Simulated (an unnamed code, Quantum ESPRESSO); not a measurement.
# ordered AlRh: electron–phonon coupling with Quantum ESPRESSO

What λ does ph.x give for ordered AlRh, and how does it hang on the broadening? The first relaxation steps of the session are not shown, so no cell shown is the starting entry, unless a step says so.

Main program and level: the unnamed code and Quantum ESPRESSO 7.5; DFT LDA, scalar-relativistic, plane waves, PAW, in the first sound run; inputs show where later runs differ.

The structure was built from a prototype and need not be the compound's stable phase.

### 1. The cell after earlier relaxation steps

Symmetry: Pm-3m, No. 221, cubic system. Conventional cell: a = 2.948 Å, b = 2.948 Å, c = 2.948 Å, α = 90.00°, β = 90.00°, γ = 90.00°. Nearest to Al lie 8 Rh at 2.55 Å. Nearest to Rh lie 8 Al at 2.55 Å. Farther neighbours are not listed.

Coordinates:

```cif
data_structure
_symmetry_space_group_name_H-M 'P 1'
_symmetry_Int_Tables_number 1
_cell_length_a 2.9485
_cell_length_b 2.9485
_cell_length_c 2.9485
_cell_angle_alpha 90.000
_cell_angle_beta 90.000
_cell_angle_gamma 90.000
_cell_volume 25.63
loop_
_atom_site_label
_atom_site_type_symbol
_atom_site_fract_x
_atom_site_fract_y
_atom_site_fract_z
_atom_site_occupancy
Al1 Al 0.00000 0.00000 0.00000 1
Rh2 Rh 0.50000 0.50000 0.50000 1
```

### 2. Tight relaxation

Phonons are second derivatives about the minimum, so the remaining forces must be small: the thresholds are tightened. Earlier relaxation steps are not shown.

Input file input.yaml:

```yaml
crystal:
  lattice:
    - [2.9484849738, 0.0, 0.0]
    - [0.0, 2.9484849738, 0.0]
    - [0.0, 0.0, 2.9485057931]
  atoms:
    - { symbol: Al, position: [0.0, 0.0, 0.0] }
    - { symbol: Rh, position: [0.5, 0.5, 0.5] }
kpoints:
  mp_grid: { grid: [10, 10, 10] }
hamiltonian:
  xc: lda
scf:
  occupations: { method: methfessel_paxton, width: 0.2 }
output:
  forces: true
  stress: true
  eigenvalues: true
relax:
  adjacent_minimum: "off"
  f_tol: 0.001
  max_steps: 60
  cell: { stress_tol: 0.01 }
```

The run is started by

```sh
$ dft run input.yaml --threads 4 --pin off --max-ram 8192MiB --backend cpu --events-out ev --progress --plain --runs-dir out
```

Numbers of over 12 decimals in the logs are rounded to 6 here.

The log of the run:

```text
[the first part of the log is left out]
  E_xc         = -263.190243
  E_vxc        = -311.675016  (∫ρ·V_xc dr)
  E_paw        = -3908.325281  (= ΣΔE_a)
  E_vpaw       = -279.863714  (= ΣTr[D̂ρ^β])
  E_aug_tail   = 0.000770  (compensation charges beyond the density's cutoff)
  E_ewald      = -2264.503587
  E_core_change = 0.678199  (= ΣΔE_core)
  E_smearing   = 0.002419  (= −TS)
  E_closure    = 0.000000  (closes the sum)
  Σ components = -6793.752011   (vs F -6793.752011, Δ=0.00e0)
--- Forces (eV/Å), atoms counted from 1 ---
  atom   1  Al    -0.00000000     0.00000000     0.00000000
  atom   2  Rh     0.00000000     0.00000000     0.00000000
  max |Σ_I F_I| component: 1.87e-29 eV/Å
--- Stress (GPa, compression-positive) ---
        0.003847       0.000000       0.000000
        0.000000       0.003847       0.000000
        0.000000       0.000000       0.004224
  P = ⅓ Tr σ = 0.0040 GPa (0.040 kbar)
--- Band table (eV; the first three rows and the last of 126) ---
  k-point 0: bands = ["-61.3303", "-29.2619", "-29.2619", "-29.2619", "6.3745", "12.2393", "12.2393", "15.6755", "15.6755", "15.6755", "22.5365", "22.5365", "22.5366", "27.1524"]
  k-point 1: bands = ["-61.3291", "-29.2781", "-29.2606", "-29.2606", "6.5685", "12.3006", "12.3089", "15.4810", "15.4810", "15.6962", "21.5496", "22.8851", "22.8851", "26.8067"]
  k-point 2: bands = ["-61.3261", "-29.3203", "-29.2571", "-29.2571", "7.1339", "12.4246", "12.4673", "15.0309", "15.0309", "15.7512", "19.8497", "23.7974", "23.7974", "25.9712"]
  k-point 125: bands = ["-61.2949", "-29.3923", "-29.3923", "-29.3923", "11.3377", "11.3377", "11.3377", "16.9673", "16.9673", "19.2615", "20.2825", "20.2825", "20.2825", "24.4039"]
--- Relaxed structure (2 steps of the walk, 2 accepted, 1 SCFs on fresh bases) ---
  F+E_penalty+E_count = -6793.75201104 eV   max|allowed force component| = 9.565e-30 eV/Å   (the final SCF, on the basis selected at the relaxed cell)
  cell:  # Å, volume = 25.6286 Å³
    - [2.948323, 0, 0.0]
    - [0, 2.948323, 0.0]
    - [0.0, 0.0, 2.948317]
  atoms:
    - { symbol: Al, position: [0, 0.0, 0.0] }
    - { symbol: Rh, position: [0.5, 0.5, 0.5] }
```

Wall time 2 s (4 threads of Arm Neoverse V1, shared host); peak memory 0.34 GiB; 6.9 s of CPU time.

Little changed from the start: no atom moved by 0.005 Å and no cell edge by 0.1 %.

Numbers from this step:

```
pressure          : 0.003972 GPa
volume per atom   : 12.81 Å³
metallic on mesh  : yes
gap on the k-mesh : 0 eV
```

The largest force is now zero by symmetry and the largest stress component 0.0042 GPa.

### 3. Ground state with pw.x

ph.x needs a tightly converged ground state on the same k mesh; the cell is that of the step before.

This step: DFT LDA, scalar-relativistic, plane waves, GBRV ultrasoft pseudopotentials (Quantum ESPRESSO 7.5).

Input file pw.in:

```
 &control
    calculation='scf',
    prefix='x',
    outdir='./tmp',
    pseudo_dir='./pseudo',
    tprnfor=.true.,
    tstress=.true.,
 /
 &system
    ibrav=1,
    celldm(1)=5.57152217,
    nat=2,
    ntyp=2,
    ecutwfc=45.0,
    ecutrho=360.0,
    occupations='smearing',
    smearing='mv',
    degauss=0.01469973,
    nbnd=18,
 /
 &electrons
    conv_thr=1.0d-11,
    mixing_beta=0.5,
 /
ATOMIC_SPECIES
 Al     26.9815  Al.upf
 Rh    102.9055  Rh.upf
ATOMIC_POSITIONS crystal
 Al     0.000000000   0.000000000   0.000000000
 Rh     0.500000000   0.500000000   0.500000000
K_POINTS automatic
 8 8 8 0 0 0
```

The run is started by

```sh
$ OMP_NUM_THREADS=1 mpirun -n 4 pw.x -nk 4 -in pw.in > pw.x.log
```

The log of the run:

```text
Program PWSCF v.7.5

     This program is part of the open-source Quantum ESPRESSO suite
     for quantum simulation of materials; please cite
         "P. Giannozzi et al., J. Phys.:Condens. Matter 21 395502 (2009);
         "P. Giannozzi et al., J. Phys.:Condens. Matter 29 465901 (2017);
         "P. Giannozzi et al., J. Chem. Phys. 152 154105 (2020);
     in publications or presentations arising from this work. More details at

     G-vector sticks info
     --------------------
     sticks:   dense  smooth     PW     G-vecs:    dense   smooth      PW
     Sum         885     437    145                20005     7075    1357

     Using Slab Decomposition

     bravais-lattice index     =            1
     lattice parameter (alat)  =       5.5715  a.u.
     unit-cell volume          =     172.9504 (a.u.)^3
     number of atoms/cell      =            2
     number of atomic types    =            2
     number of electrons       =        18.00
     number of Kohn-Sham states=           18
     kinetic-energy cutoff     =      45.0000  Ry
     charge density cutoff     =     360.0000  Ry
     scf convergence threshold =      1.0E-11
     mixing beta               =       0.5000
     number of iterations used =            8  plain     mixing
     Exchange-correlation=  SLA  PZ   NOGX NOGC
                           (   1   1   0   0   0   0   0)

     celldm(1)=   5.571522  celldm(2)=   0.000000  celldm(3)=   0.000000
     celldm(4)=   0.000000  celldm(5)=   0.000000  celldm(6)=   0.000000

     crystal axes: (cart. coord. in units of alat)
               a(1) = (   1.000000   0.000000   0.000000 )
               a(2) = (   0.000000   1.000000   0.000000 )
               a(3) = (   0.000000   0.000000   1.000000 )

     reciprocal axes: (cart. coord. in units 2 pi/alat)
               b(1) = (  1.000000  0.000000  0.000000 )
               b(2) = (  0.000000  1.000000  0.000000 )
               b(3) = (  0.000000  0.000000  1.000000 )

     PseudoPot. # 1 for Al read from file:
     ./pseudo/Al.upf
     Pseudo is Ultrasoft + core correction, Zval =  3.0
     Using radial grid of  893 points,  3 beta functions with:
                l(1) =   0
                l(2) =   1
                l(3) =   2
     Q(r) pseudized with  8 coefficients,  rinner =    0.900   0.900   0.900
                                                       0.900   0.900

     PseudoPot. # 2 for Rh read from file:
     ./pseudo/Rh.upf
     Pseudo is Ultrasoft + core correction, Zval = 15.0
     Using radial grid of  969 points,  7 beta functions with:
                l(1) =   0
                l(2) =   0
                l(3) =   1
                l(4) =   1
                l(5) =   2
                l(6) =   2
                l(7) =   2
     Q(r) pseudized with  8 coefficients,  rinner =    1.200   1.200   1.200
                                                       1.200   1.200

     atomic species   valence    mass     pseudopotential
     Al                3.00    26.98150     Al( 1.00)
     Rh               15.00   102.90550     Rh( 1.00)

     48 Sym. Ops., with inversion, found

   Cartesian axes

     site n.     atom                  positions (alat units)
         1        Al     tau(   1) = (   0.0000000   0.0000000   0.0000000  )
         2        Rh     tau(   2) = (   0.5000000   0.5000000   0.5000000  )

     number of k points=    35  Marzari-Vanderbilt smearing, width (Ry)=  0.0147
                       cart. coord. in units 2pi/alat
        k(    1) = (   0.0000000   0.0000000   0.0000000), wk =   0.0039062
        k(    2) = (   0.0000000   0.0000000   0.1250000), wk =   0.0234375
        k(    3) = (   0.0000000   0.0000000   0.2500000), wk =   0.0234375
        k(    4) = (   0.0000000   0.0000000   0.3750000), wk =   0.0234375
        k(    5) = (   0.0000000   0.0000000  -0.5000000), wk =   0.0117188
        k(    6) = (   0.0000000   0.1250000   0.1250000), wk =   0.0468750
        k(    7) = (   0.0000000   0.1250000   0.2500000), wk =   0.0937500
        k(    8) = (   0.0000000   0.1250000   0.3750000), wk =   0.0937500
        k(    9) = (   0.0000000   0.1250000  -0.5000000), wk =   0.0468750
        k(   10) = (   0.0000000   0.2500000   0.2500000), wk =   0.0468750
        k(   11) = (   0.0000000   0.2500000   0.3750000), wk =   0.0937500
        k(   12) = (   0.0000000   0.2500000  -0.5000000), wk =   0.0468750
        k(   13) = (   0.0000000   0.3750000   0.3750000), wk =   0.0468750
        k(   14) = (   0.0000000   0.3750000  -0.5000000), wk =   0.0468750
        k(   15) = (   0.0000000  -0.5000000  -0.5000000), wk =   0.0117188
        k(   16) = (   0.1250000   0.1250000   0.1250000), wk =   0.0312500
[...]
k(   28) = (   0.2500000   0.2500000  -0.5000000), wk =   0.0468750
        k(   29) = (   0.2500000   0.3750000   0.3750000), wk =   0.0937500
        k(   30) = (   0.2500000   0.3750000  -0.5000000), wk =   0.0937500
        k(   31) = (   0.2500000  -0.5000000  -0.5000000), wk =   0.0234375
        k(   32) = (   0.3750000   0.3750000   0.3750000), wk =   0.0312500
        k(   33) = (   0.3750000   0.3750000  -0.5000000), wk =   0.0468750
        k(   34) = (   0.3750000  -0.5000000  -0.5000000), wk =   0.0234375
        k(   35) = (  -0.5000000  -0.5000000  -0.5000000), wk =   0.0039062

     Dense  grid:    20005 G-vectors     FFT dimensions: (  36,  36,  36)

     Smooth grid:     7075 G-vectors     FFT dimensions: (  24,  24,  24)

     Initial potential from superposition of free atoms

     starting charge      17.4977, renormalised to      18.0000

     negative rho (up, down):  5.184E-02 0.000E+00
     Starting wfcs are   16 randomized atomic wfcs +    2 random wfcs

     Self-consistent Calculation

     iteration #  1     ecut=    45.00 Ry     beta= 0.50
     Davidson diagonalization with overlap
     ethr =  1.00E-02,  avg # of iterations =  5.1

     negative rho (up, down):  5.414E-02 0.000E+00

     total energy              =    -177.73244462 Ry
     estimated scf accuracy    <       0.95190702 Ry

     iteration #  2     ecut=    45.00 Ry     beta= 0.50
     Davidson diagonalization with overlap
     ethr =  5.29E-03,  avg # of iterations =  2.0

     negative rho (up, down):  5.311E-02 0.000E+00

     total energy              =    -177.99126320 Ry
     estimated scf accuracy    <       0.97948974 Ry

     iteration #  3     ecut=    45.00 Ry     beta= 0.50
     Davidson diagonalization with overlap
     ethr =  5.29E-03,  avg # of iterations =  1.0

[...]
iteration #  6     ecut=    45.00 Ry     beta= 0.50
     Davidson diagonalization with overlap
     ethr =  5.38E-07,  avg # of iterations =  1.6

     negative rho (up, down):  5.310E-02 0.000E+00

     total energy              =    -178.15139428 Ry
     estimated scf accuracy    <       0.00000258 Ry

     iteration #  7     ecut=    45.00 Ry     beta= 0.50
     Davidson diagonalization with overlap
     ethr =  1.43E-08,  avg # of iterations =  2.1

     negative rho (up, down):  5.310E-02 0.000E+00

     total energy              =    -178.15139485 Ry
     estimated scf accuracy    <       0.00000001 Ry

     iteration #  8     ecut=    45.00 Ry     beta= 0.50
     Davidson diagonalization with overlap
     ethr =  7.35E-11,  avg # of iterations =  3.4

     negative rho (up, down):  5.310E-02 0.000E+00

     total energy              =    -178.15139486 Ry
     estimated scf accuracy    <          2.1E-09 Ry

     iteration #  9     ecut=    45.00 Ry     beta= 0.50
     Davidson diagonalization with overlap
     ethr =  1.17E-11,  avg # of iterations =  1.2

     negative rho (up, down):  5.310E-02 0.000E+00

     total energy              =    -178.15139486 Ry
     estimated scf accuracy    <          2.8E-11 Ry

     iteration # 10     ecut=    45.00 Ry     beta= 0.50
     Davidson diagonalization with overlap
     ethr =  1.55E-13,  avg # of iterations =  2.3

     negative rho (up, down):  5.310E-02 0.000E+00

     End of self-consistent calculation

          k = 0.0000 0.0000 0.0000 (   895 PWs)   bands (ev):

   -29.8142 -29.8142 -29.8142   5.7574  11.6971  11.6971  15.1341  15.1341
    15.1341  21.9699  21.9699  21.9699  26.6600  26.6600  30.7101  36.7701
    36.7702  37.6129

          k = 0.0000 0.0000 0.1250 (   888 PWs)   bands (ev):

   -29.8391 -29.8121 -29.8121   6.0600  11.7904  11.7962  14.8377  14.8377
    15.1652  20.5633  22.5076  22.5076  26.1609  27.6749  31.7089  34.9565
    34.9565  36.7052

          k = 0.0000 0.0000 0.2500 (   868 PWs)   bands (ev):

   -29.8990 -29.8069 -29.8069   6.9280  11.8576  12.0288  14.2326  14.2326
    15.2414  18.5313  23.8401  23.8401  25.0611  28.6579  32.4393  32.4393
    34.5395  36.3032

          k = 0.0000 0.0000 0.3750 (   868 PWs)   bands (ev):

   -29.9583 -29.8017 -29.8017   8.2432  11.2560  12.2892  13.7289  13.7289
    15.3192  17.4152  24.0611  25.5593  25.5593  29.2366  30.0521  30.0521
    33.5845  35.5424

          k = 0.0000 0.0000-0.5000 (   884 PWs)   bands (ev):

   -29.9827 -29.7995 -29.7995   9.5816  10.0924  12.4048  13.5409  13.5409
    15.3520  17.1994  23.6661  26.9963  26.9963  28.4010  28.4010  29.5043
    32.5095  35.2538

          k = 0.0000 0.1250 0.1250 (   873 PWs)   bands (ev):

   -29.8377 -29.8361 -29.8099   6.3559  11.8719  11.9208  14.5102  14.8087
    14.9450  20.7818  21.2716  23.0297  26.4344  28.3701  32.4102  33.5016
    34.8796  35.1067

          k = 0.0000 0.1250 0.2500 (   885 PWs)   bands (ev):

   -29.8964 -29.8314 -29.8048   7.2005  11.9386  12.1656  13.9299  14.2716
    14.9809  18.8476  22.1663  24.3283  25.7253  29.7641  31.1442  32.3541
    34.7483  35.1126

          k = 0.0000 0.1250 0.3750 (   871 PWs)   bands (ev):

   -29.9555 -29.8259 -29.7996   8.4710  11.2933  12.4311  13.6662  13.7796
    15.0673  17.5249  23.2599  25.1416  26.0117  28.8059  30.0322  30.7734
    34.3975  35.0015

          k = 0.0000 0.1250-0.5000 (   872 PWs)   bands (ev):

[...]
33.6213  34.9091

          k = 0.0000 0.2500 0.2500 (   876 PWs)   bands (ev):

[...]
34.1673  34.3501

          k = 0.0000 0.2500 0.3750 (   874 PWs)   bands (ev):

[...]
33.6374  34.2183

          k = 0.0000 0.2500-0.5000 (   884 PWs)   bands (ev):

[...]
33.5400  34.3363

          k = 0.0000 0.3750 0.3750 (   878 PWs)   bands (ev):

[...]
33.8872  34.1635

          k = 0.0000 0.3750-0.5000 (   878 PWs)   bands (ev):

[...]
33.1760  33.9693

          k = 0.0000-0.5000-0.5000 (   872 PWs)   bands (ev):

[...]
k = 0.1250 0.1250 0.1250 (   883 PWs)   bands (ev):

[...]
k = 0.1250 0.1250 0.2500 (   882 PWs)   bands (ev):

[...]
k = 0.1250 0.1250 0.3750 (   874 PWs)   bands (ev):

[...]
k = 0.1250 0.1250-0.5000 (   874 PWs)   bands (ev):

[...]
k = 0.1250 0.2500 0.2500 (   876 PWs)   bands (ev):

[...]
k = 0.1250 0.2500 0.3750 (   881 PWs)   bands (ev):

[...]
k = 0.1250 0.2500-0.5000 (   894 PWs)   bands (ev):

[...]
k = 0.1250 0.3750 0.3750 (   888 PWs)   bands (ev):

[...]
k = 0.1250 0.3750-0.5000 (   882 PWs)   bands (ev):

[...]
k = 0.1250-0.5000-0.5000 (   876 PWs)   bands (ev):

[...]
k = 0.2500 0.2500 0.2500 (   886 PWs)   bands (ev):

[...]
k = 0.2500 0.2500 0.3750 (   886 PWs)   bands (ev):

[...]
k = 0.2500 0.2500-0.5000 (   904 PWs)   bands (ev):

[...]
35.3942  36.2965

          k = 0.2500 0.3750 0.3750 (   892 PWs)   bands (ev):

[...]
35.2179  37.2955

          k = 0.2500 0.3750-0.5000 (   884 PWs)   bands (ev):

[...]
35.5610  38.6347

          k = 0.2500-0.5000-0.5000 (   880 PWs)   bands (ev):

[...]
36.3410  39.1179

          k = 0.3750 0.3750 0.3750 (   895 PWs)   bands (ev):

   -29.9275 -29.9255 -29.9255  10.3136  11.2889  11.2889  15.1625  15.1625
    16.2199  20.1583  20.4046  20.4046  25.0640  25.0640  25.1174  31.0294
    38.1735  38.1735

          k = 0.3750 0.3750-0.5000 (   896 PWs)   bands (ev):

   -29.9493 -29.9241 -29.9228  10.4472  11.0745  11.1790  15.2202  15.6120
    18.1207  18.1898  19.8388  21.4544  23.7871  24.6209  25.7437  29.7398
    38.7467  39.9790

          k = 0.3750-0.5000-0.5000 (   892 PWs)   bands (ev):

   -29.9465 -29.9465 -29.9208  10.5187  10.9865  10.9865  15.4396  16.4138
    18.9051  18.9051  19.1705  20.1078  23.9241  24.8229  24.8229  28.3606
    39.9006  41.6957

          k =-0.5000-0.5000-0.5000 (   912 PWs)   bands (ev):

   -29.9438 -29.9438 -29.9438  10.7547  10.7547  10.7547  16.4259  16.4259
    18.6619  19.7602  19.7602  19.7602  23.8162  23.8162  23.8162  27.1810
    41.9816  41.9816

     the Fermi energy is    16.9521 ev

!    total energy              =    -178.15139486 Ry
     estimated scf accuracy    <          1.6E-12 Ry
     smearing contrib. (-TS)   =      -0.00047291 Ry
     internal energy E=F+TS    =    -178.15092195 Ry

     The total energy is F=E-TS. E is the sum of the following terms:
     one-electron contribution =     -50.34524128 Ry
     hartree contribution      =      38.63968479 Ry
     xc contribution           =     -34.32674059 Ry
     ewald contribution        =    -132.11862486 Ry

     convergence has been achieved in  10 iterations

     negative rho (up, down):  5.310E-02 0.000E+00

     Forces acting on atoms (cartesian axes, Ry/au):

     atom    1 type  1   force =     0.00000000    0.00000000    0.00000000
     atom    2 type  2   force =     0.00000000    0.00000000    0.00000000

     Total force =     0.000000     Total SCF correction =     0.000000

     Computing stress (Cartesian axis) and pressure

     negative rho (up, down):  5.310E-02 0.000E+00
          total   stress  (Ry/bohr**3)                   (kbar)     P=        7.11
   0.00004830   0.00000000   0.00000000            7.11        0.00        0.00
   0.00000000   0.00004830   0.00000000            0.00        7.11        0.00
   0.00000000   0.00000000   0.00004830            0.00        0.00        7.11

     Writing all to output data dir ./tmp/x.save/ :
     XML data file, charge density, pseudopotentials, collected wavefunctions

   JOB DONE.
```

Numbers from this step:

* pressure: 0.711 GPa

With these potentials, mesh and smearing the cell is at 0.71 GPa.

(Continued in part 2 of 6.)

[Logs are printed without paths, hosts, clocks, repeated set-up lines and the standing remarks that a program may print on its own settings, such as how far it seeks lower states.]

[Hosts, paths, dates, database ids (printed as entryN), source tags and the programs' standing remarks are cut or masked in the printed files.]
